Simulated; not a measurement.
# PbO (model cell, started as CsCl type), mode at q = (0, -0.5, -0.5) of 205.8i cm⁻¹, pattern of space group no. 10: energy from the parent against largest atomic shift, fitted and tested on a withheld row

System: PbO (model cell, started as CsCl type), mode at q = (0, -0.5, -0.5) of 205.8i cm⁻¹, pattern of space group no. 10, 2 Pb and 2 O in the cell. Cell as run: a = 3.124, b = 4.418, c = 4.418 Å, angles 90.0, 90.0, 90.0°, 4 atoms. From the study “PbO (model cell, started as CsCl type): following an unstable mode”.

Method: DFT LDA, scalar-relativistic, plane waves, PAW. Settings shared by all rows: cutoff 420 eV. Each path keeps the symmetry of its pattern, so a lower phase may lie along a pattern not tried. Spin-orbit coupling is left out, which can matter for the heavy elements here. The starting cell was built on a prototype and not taken from a measurement, so the phase need not exist.

The table, with one value held back:

```csv
largest atomic shift (Å),energy from the parent (meV/atom)
0,0.00
0.04,-0.84
0.08,-3.01
0.14,?
0.22,-7.99
0.32,10.88
```

Q: Choose a law, fit it, and give the withheld energy from the parent (largest atomic shift = 0.14 Å).

**Law.** Measured from the parent, where it is zero, the energy is expanded in even powers of the amplitude, as for a mode whose two signs are alike. In symbols, E = c2 u² + c4 u⁴ + c6 u⁶, with energy from the parent in meV/atom.

**Fit.** Least squares on 4 rows gives c2 = -525.266, c4 = 8584.41 and c6 = -23606.

```
largest atomic shift (Å)  computed     fit  computed − fit
                    0.04     -0.84  -0.819          -0.021
                    0.08     -3.01  -3.016           0.006
                    0.22     -7.99  -7.990           0.000
                    0.32     10.88  10.880           0.000
```

The quadratic term is negative, so the parent is unstable along this mode; the fit's minimum lies at u = 0.19 Å, 8.89 meV/atom down.

**Prediction.** At largest atomic shift = 0.14 Å the law predicts -7.175 meV/atom. The computed value is -7.00 meV/atom, 0.175 above the prediction (2.4 % of it). The row lies between fitted rows, so this is an interpolation.

Wall times in the study that this comes from, which may hold more runs than are used here (LDA, PbO, cutoff 420 eV), all on 4 threads of Arm Neoverse V2, shared host:

| run | atoms | k-mesh | q-mesh | runs | wall time |
| --- | --- | --- | --- | --- | --- |
| SCF | 2 | 6×6×6 to 12×12×12 | – | 26 | 0.34 to 2.6 s each |
| cell relaxation | 2 | 8×8×8 to 15×15×14 | – | 9 | 1 s to 1.8 min each |
| DFPT phonons | 2 | 12×12×12 to 15×15×14 | various | 3 | 5.2 s to 2.4 min each |
| DFPT phonons and Raman tensors | 2 | 8×8×8 to 9×9×9 | – | 2 | 89 s to 2.9 min each |
| SCF | 4 | 10×8×8 | – | 20 | 1.5 to 3.4 s each |
| cell relaxation | 4 | 10×8×8 to 10×10×14 | – | 4 | 25 to 57 s each |
| DFPT phonons | 4 | 10×14×8 to 10×10×14 | – | 2 | 55 to 91 s each |

[Logs are printed without paths, hosts, clocks, repeated set-up lines and the standing remarks that a program may print on its own settings, such as how far it seeks lower states.]

[Hosts, paths, dates, database ids (printed as entryN), source tags and the programs' standing remarks are cut or masked in the printed files.]
